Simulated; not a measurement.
# Simulated STM of honeycomb InAs on Ni(111), part 5 of 5

What would an STM show on honeycomb InAs on Ni(111) at several biases?

Plane-wave DFT, PBE-D3(BJ), built-in PAW (the session's first sound run).

So far, work function, upper face (eV): step 2 (relaxation, PBE D3(BJ)) 3.70; step 3 (images and spectra, PBE D3(BJ)) 3.69; step 4 (another functional: hamiltonian.xc = "r2scan") 3.75; step 5 (another functional: hamiltonian.xc = "lda") 4.02.

**7. Varying the input: hamiltonian.xc = "revpbe" and basis.ecutrho_ratio = 9**

This step: plane-wave DFT, PBE-D3(BJ), built-in PAW; Tersoff-Hamann images, but for the change named below.

Another changed input: it repeats the earlier run that gave the images with hamiltonian.xc from pbe to revpbe and basis.ecutrho_ratio to 9; its output block differs too.

input.yaml

```yaml
crystal:
  lattice:
    - [4.36, 0.0, 0.0]
    - [-2.18, 3.7758707605, 0.0]
    - [0.0, 0.0, 26.0568188426]
  atoms:
    - { symbol: Ni, position: [0.0, 0.0, 0.3262101967], spin: 0.7 }
    - { symbol: Ni, position: [0.3333333333, 0.6666666667, 0.3262101967], spin: 0.7 }
    - { symbol: Ni, position: [0.6666666667, 0.3333333333, 0.3262101967], spin: 0.7 }
    - { symbol: Ni, position: [0.0, 0.33333333, 0.4042040976], spin: 0.7 }
    - { symbol: Ni, position: [0.33333333, 0.0, 0.4042040976], spin: 0.7 }
    - { symbol: Ni, position: [0.66666667, 0.66666667, 0.4042040976], spin: 0.7 }
    - { symbol: Ni, position: [0.0020696049, 0.6696618322, 0.4801541766], spin: 0.7 }
    - { symbol: Ni, position: [0.3303381678, 0.3324077727, 0.4801541766], spin: 0.7 }
    - { symbol: Ni, position: [0.6675922273, -0.0020696049, 0.4801541766], spin: 0.7 }
    - { symbol: Ni, position: [0.0, 0.0, 0.5578442294], spin: 0.7 }
    - { symbol: Ni, position: [0.3333333333, 0.6666666667, 0.5569834926], spin: 0.7 }
    - { symbol: Ni, position: [0.6666666667, 0.3333333333, 0.5546027816], spin: 0.7 }
    - { symbol: As, position: [0.6666666667, 0.3333333333, 0.6401575186] }
    - { symbol: In, position: [0.3333333333, 0.6666666667, 0.6685638661] }
magnetization:
  spin_polarized: true
kpoints:
  mp_grid: { grid: [18, 18, 1] }
hamiltonian:
  xc: revpbe
  dispersion: d3bj
scf:
  occupations: { method: fermi_dirac, width: 0.05 }
  convergence: { dr2_threshold: 1.0e-09 }
  n_extra_bands: 28
efield:
  axis: 3
  dipole_correction: true
  ramp_position: 0.97
  ramp_width: 0.06
output:
  band_densities: [{ e_range: [-1.0, 0] }, { e_range: [0, 1.0] }]
  write_potential: true
  write_density: true
  volumetric_format: npy
basis:
  ecutrho_ratio: 9
```

Run with:

```bash
dft run input.yaml --threads 4 --pin off --max-ram 12288MiB --backend cpu --events-out ev --progress --plain --runs-dir out
```

Numbers of over 12 decimals in the logs are rounded to 6 here.

What it wrote:

```text
[...]
Crystal: 14 atoms, lattice volume = 428.968 Å³
Basis set: ecut = 420 eV, 8421 PW (Γ)
Bands: 150, of which v1, the nominal top of the filled ones, is band 122 counted from 1 (121 counted from 0)
Symmetry: 3 space group operations
k-points: 56 of 324 (time reversal used)
[...]
Starting moments: Σ|m| = 8.4 μB on 12 of 14 sites
[...]
SCF iter   1: F=—  HF=-80578.791844 eV  |F-HF|=—  |Δ(HF+E_count)|=         —  Δρ=2.46e-2 (↑1.84e-2 ↓2.46e-2)  dr2=3.50e1  dr2_m=1.14e0  M=9.192 μB ∫|m|=9.696 μB  β_m=1.00  ethr=3.10e-3  p=0.000 e·Å  D=1.57e-7 V/Å  ΔV_dip=-0.00 eV  dr2_dipole=9.20e0  V_vac-E_F(+/−)=6.89/6.89 eV  ⟨swp⟩=9.1  Hψ=80707  notcnv=0  defer=1030
[...]
SCF iter  20: F=-80590.790130 eV  HF=-80590.790130 eV  |F-HF|=1.60e-10  |Δ(HF+E_count)|=  1.60e-10  Δρ=1.39e-7 (↑3.87e-8 ↓1.39e-7)  dr2=9.23e-11  dr2_m=2.36e-11  M=7.346 μB ∫|m|=8.697 μB  ethr=1.00e-12  p=0.117 e·Å  D=4.94e-2 V/Å  ΔV_dip=-1.29 eV  dr2_dipole=1.86e-13  V_vac-E_F(+/−)=3.56/4.85 eV  ⟨swp⟩=12.5  Hψ=67330  notcnv=0
SCF 1 converged in 20 iterations: F = -80590.790130 eV  dr2 = 9.23e-11
[...]
SCF converged after 20 iterations
Magnetization: 7.3463 μB (125.6732 up, 118.3268 down)
Absolute magnetization: 8.7065 μB (∫|ρ↑−ρ↓|, with the PAW one-centre terms)
[...]
Per-site moments (μB) at R_I (Å): [(0.707620, 1.030615), (0.725122, 1.030615), (0.751828, 1.030615), (0.726953, 1.010139), (0.726953, 1.010139), (0.726953, 1.010139), (0.682332, 1.002604), (0.682332, 1.002604), (0.682332, 1.002604), (0.636794, 1.025914), (0.536433, 1.019866), (0.352655, 0.919580), (-0.00436371, 0.919580), (-0.015735, 1.082323)]
Free energy (F): -80590.790130 eV
[...]
Internal energy: -80590.615429 eV  (E = F + TS)
E sigma→0 (E₀):  -80590.702779 eV
Entropy (-TS):   -0.174701 eV (-12.479 meV/atom)
Fermi energy:    4.294710 eV
Dipole field:    D = 0.049441 V/Å  (p = 0.117205 e·Å, saw-weighted, corrected)
Work function:   Φ+ = 3.5598 eV   Φ− = 4.8481 eV
[...]
--- Band table (eV; the first three rows and the last of 112) ---
  k-point 0 ↑: bands = [... 118 lower, 3.4944, 3.4944, 3.5046, 3.6572, 3.6572, 3.6703, 3.6871, 3.6871, ... 24 higher]
  k-point 1 ↑: bands = [... 118 lower, 3.4887, 3.5109, 3.5224, 3.5758, 3.6387, 3.6540, 3.6784, 3.9901, ... 24 higher]
  k-point 2 ↑: bands = [... 118 lower, 3.4976, 3.5409, 3.5637, 3.5871, 3.6402, 3.6586, 3.7235, 4.3640, ... 24 higher]
  k-point 55 ↓: bands = [... 118 lower, 4.1698, 4.1753, 4.2224, 4.2599, 4.2608, 4.2735, 4.5142, 4.5174, ... 24 higher]
--- Band densities, each state counted as filled ---
  window                                       electrons  max residual (eV)  cut levels
  e_range: [-1, 0]                 13.345679 + 17.308642             2.3e-6           0
  e_range: [0, 1]                    2.580247 + 8.947531             5.0e-4           0
```

The job ended after 6.1 min (4 threads of Intel Xeon Platinum 8488C (Sapphire Rapids), shared host; peak memory 7.3 GiB; 24 min of CPU time).

This step gave:

| Property | Result |
| --- | --- |
| energy at zero smearing | -80590.7028 eV |
| total moment | 7.346 μB |
| work function, upper face | 3.560 eV |
| work function, lower face | 4.848 eV |
| dipole along the normal | 0.1172 e·Å |
| decay constant at -1 V | 1.029 Å⁻¹ |
| decay constant at +1 V | 0.9309 Å⁻¹ |
| step between the vacuum levels | -1.288 eV |

Tip height over the top atom over a1 and a2. Constant current at the density 3.549e-04 e/Å^3, sample bias -1 V.

Ten even steps from '_' (2.64 Å) to '@' (3.30 Å):
```
____..::::--==++**************++==--::::..____
__..::--==++++**############**++++==--::..____
..::--==++****##%%%%%%%%%%##****++==--::..____
..--==++**####%%%%%%%%%%%%####**++==--........
::==++**##%%%%@@@@@@@@@@%%%%##**++==::......::
--==**####%%@@@@@@@@@@@@%%####**==--::....::--
==++**##%%@@@@@@@@@@@@@@%%##**++==--::::::::--
++**##%%%%@@@@@@@@@@@@%%%%##**++==::::::::--==
++**##%%@@@@@@@@@@@@@@%%##**++==--::::::::--++
**####%%@@@@@@@@@@@@%%####**==--::::..::--==++
**##%%%%@@@@@@@@@@%%%%##**++==::::....::--==++
**####%%%%%%%%%%%%####**++==--::......::--==++
****##%%%%%%%%%%##****++==--::..____..::--==++
++**############**++++==--::..______..::--==++
++**************++==----::..________..::--==++
==++++++++++++====--::::..__________..::----==
==============----::::....________....::::----
--------------::::::..................::::::--
::::::::::::::::::::::::::::::::::::::::::::::
..............::::::::--------::::::::::......
________....::::------========----::::......__
________..::----====++++++++======--::....____
______..::--====++++********++++==--::....____
```
Columns: a1 from 0 to 0.978; rows upwards: a2 from 0 to 0.978.

Tip height over the top atom over a1 and a2. Constant current at the density 3.358e-04 e/Å^3, sample bias -1 V, tip polarisation 0.4 along the up spin.

Ten even steps from '0' (2.65 Å) to '9' (3.29 Å):
```
00122345666666654322100
01234556777777655432100
12345667888887665432100
23456778888887765432111
24567889999988765422112
34677899999987764322123
45678999999987654322234
56788999999887654322234
56789999999876543222345
67789999998776532222345
67889999988765432122345
67788888877654321122345
67788888776543211122345
56777777655432111122345
56666666544321100122345
45555554433211001122344
44444443322111111122334
33333332222111111122233
22222222222222222222222
11111122223333332222111
00001122334444433322110
00001233445555544322100
00012344556666554322100
```
Columns: a1 from 0 to 0.978; rows upwards: a2 from 0 to 0.978.

Tip height over the top atom over a1 and a2. Constant current at the density 7.246e-04 e/Å^3, sample bias +1 V.

Values in Å, 12 rows by 16 columns, each cell a mean:
```
2.54 2.62 2.76 2.88 2.98 3.06 3.11 3.14 3.13 3.10 3.04 2.95 2.84 2.71 2.58 2.52
2.67 2.80 2.94 3.06 3.15 3.21 3.24 3.25 3.22 3.17 3.09 2.98 2.85 2.71 2.61 2.61
2.83 2.96 3.09 3.19 3.26 3.30 3.32 3.30 3.26 3.19 3.09 2.97 2.82 2.71 2.67 2.73
2.96 3.08 3.20 3.27 3.33 3.35 3.35 3.31 3.26 3.16 3.05 2.91 2.78 2.71 2.75 2.86
3.05 3.16 3.25 3.31 3.34 3.35 3.32 3.27 3.20 3.08 2.96 2.82 2.72 2.72 2.82 2.95
3.09 3.18 3.25 3.29 3.31 3.29 3.25 3.18 3.09 2.95 2.83 2.71 2.67 2.74 2.87 3.00
3.08 3.15 3.20 3.23 3.22 3.19 3.13 3.04 2.93 2.79 2.68 2.62 2.65 2.75 2.89 3.00
3.02 3.07 3.11 3.11 3.09 3.04 2.97 2.86 2.76 2.64 2.57 2.57 2.64 2.74 2.87 2.96
2.91 2.95 2.96 2.95 2.91 2.86 2.79 2.71 2.65 2.59 2.58 2.60 2.66 2.73 2.81 2.87
2.77 2.78 2.78 2.76 2.74 2.72 2.71 2.70 2.70 2.69 2.69 2.69 2.69 2.71 2.73 2.75
2.61 2.61 2.62 2.66 2.70 2.76 2.80 2.84 2.86 2.86 2.84 2.80 2.75 2.70 2.65 2.62
2.51 2.55 2.64 2.74 2.84 2.93 2.98 3.02 3.03 3.01 2.97 2.90 2.81 2.70 2.60 2.53
```
Columns: a1 from 0 to 0.978; rows upwards: a2 from 0 to 0.978.

Tip height over the top atom over a1 and a2. Constant current at the density 7.356e-04 e/Å^3, sample bias +1 V, tip polarisation 0.4 along the up spin.

Values in Å, 12 rows by 16 columns, each cell a mean:
```
2.54 2.62 2.75 2.88 2.98 3.06 3.11 3.14 3.13 3.10 3.04 2.95 2.84 2.71 2.58 2.52
2.67 2.80 2.94 3.06 3.15 3.21 3.24 3.25 3.23 3.17 3.09 2.98 2.85 2.71 2.60 2.60
2.83 2.96 3.10 3.19 3.26 3.31 3.32 3.31 3.27 3.19 3.10 2.97 2.82 2.70 2.66 2.73
2.96 3.08 3.20 3.28 3.33 3.35 3.35 3.31 3.26 3.16 3.05 2.91 2.77 2.70 2.74 2.85
3.05 3.16 3.25 3.31 3.34 3.35 3.33 3.27 3.20 3.08 2.96 2.81 2.71 2.71 2.82 2.95
3.09 3.18 3.25 3.29 3.31 3.29 3.26 3.18 3.09 2.95 2.82 2.70 2.66 2.73 2.87 2.99
3.08 3.15 3.21 3.23 3.22 3.19 3.13 3.04 2.93 2.79 2.67 2.60 2.63 2.74 2.88 3.00
3.02 3.07 3.11 3.11 3.09 3.04 2.97 2.86 2.75 2.63 2.56 2.56 2.63 2.74 2.86 2.96
2.91 2.95 2.96 2.95 2.91 2.85 2.79 2.70 2.63 2.58 2.56 2.59 2.64 2.72 2.80 2.87
2.76 2.78 2.77 2.76 2.74 2.72 2.70 2.69 2.69 2.68 2.68 2.68 2.69 2.70 2.73 2.75
2.60 2.60 2.62 2.66 2.70 2.75 2.80 2.84 2.86 2.86 2.84 2.80 2.75 2.70 2.65 2.62
2.51 2.54 2.63 2.74 2.84 2.93 2.98 3.02 3.03 3.01 2.97 2.90 2.81 2.70 2.59 2.53
```
Columns: a1 from 0 to 0.978; rows upwards: a2 from 0 to 0.978.

Site moment by atom:

| atom | site moment (μB) |
| --- | --- |
| Ni1 | 0.708 |
| Ni2 | 0.725 |
| Ni3 | 0.752 |
| Ni4 | 0.727 |
| Ni5 | 0.727 |
| Ni6 | 0.727 |
| Ni7 | 0.682 |
| Ni8 | 0.682 |
| Ni9 | 0.682 |
| Ni10 | 0.637 |
| Ni11 | 0.536 |
| Ni12 | 0.353 |
| As13 | -0.004 |
| In14 | -0.016 |

| quantity | this run | earlier run | difference |
| --- | --- | --- | --- |
| work function, upper face (eV) | 3.560 | 3.693 | -0.13 |
| work function, lower face (eV) | 4.848 | 5.005 | -0.16 |
| dipole along the normal (e·Å) | 0.1172 | 0.1194 | -0.0022 |
| total moment (μB) | 7.346 | 7.300 | 0.046 |
| decay constant at -1 V (Å⁻¹) | 1.029 | 1.065 | -0.036 |
| corrugation at -1 V, setpoint from 3 Å (Å) | 0.6663 | 0.6216 | 0.045 |
| corrugation at -1 V, setpoint from 3 Å, polarised tip (Å) | 0.6498 | 0.6063 | 0.044 |
| decay constant at +1 V (Å⁻¹) | 0.9309 | 0.9720 | -0.041 |
| corrugation at +1 V, setpoint from 3 Å (Å) | 0.8597 | 0.7967 | 0.063 |

What moves beyond 0.01 in its unit (for the dipole 0.5 % and 5e-5 e·Å, for corrugations under 0.1 Å a tenth of their size): work function, lower face (-0.157 eV), work function, upper face (-0.133 eV), corrugation at +1 V, setpoint from 3 Å (+0.0631 Å), corrugation at -1 V, setpoint from 3 Å (+0.0447 Å) and corrugation at -1 V, setpoint from 3 Å, polarised tip (+0.0436 Å), among others.

**8. What came out**

| Item | Value |
| --- | --- |
| work function | 3.69 eV |
| filled states, sample bias -0.3 V, setpoint the mean density at 3 Å | corrugation 0.61 Å, highest over In |
| filled states, sample bias -0.3 V, setpoint the mean density at 4.5 Å | corrugation 0.23 Å, highest over In |
| filled states, sample bias -1 V, setpoint the mean density at 3 Å | corrugation 0.62 Å, highest over In |
| filled states, sample bias -1 V, setpoint the mean density at 4.5 Å | corrugation 0.24 Å, highest over In |
| filled states, sample bias -2 V, setpoint the mean density at 3 Å | corrugation 0.64 Å, highest over In |
| filled states, sample bias -2 V, setpoint the mean density at 4.5 Å | corrugation 0.26 Å, highest over In |
| empty states, sample bias +0.3 V, setpoint the mean density at 3 Å | corrugation 0.80 Å, highest over In |
| empty states, sample bias +0.3 V, setpoint the mean density at 4.5 Å | corrugation 0.33 Å, highest over In |
| empty states, sample bias +1 V, setpoint the mean density at 3 Å | corrugation 0.80 Å, highest over In |
| empty states, sample bias +1 V, setpoint the mean density at 4.5 Å | corrugation 0.31 Å, highest over In |
| empty states, sample bias +2 V, setpoint the mean density at 3 Å | corrugation 0.94 Å, highest over In |
| empty states, sample bias +2 V, setpoint the mean density at 4.5 Å | corrugation 0.33 Å, highest over In |

The bright spots lie over In in the filled states and over In in the empty states, with corrugations from 0.23 to 0.94 Å. Between 3 and 5 Å the density falls as exp(−2κz) with κ from 0.85 to 1.09 Å⁻¹, so the current drops by a factor of 5.4 to 8.9 per ångström. A spin-polarised tip changes the corrugation; over all biases run the largest change is from 0.80 to 0.88 Å. The Tersoff-Hamann model takes an s-wave tip and leaves out forces between tip and sample. The metal is strained in the plane to fit the layer, and one registry was run. The magnetic order is the one reached from the typed start; other orders were not compared. Spin-orbit coupling is left out, which matters for the bands of elements this heavy.

[Logs are printed without paths, hosts, clocks, repeated set-up lines and the standing remarks that a program may print on its own settings, such as how far it seeks lower states.]

[Hosts, paths, dates, database ids (printed as entryN), source tags and the programs' standing remarks are cut or masked in the printed files.]
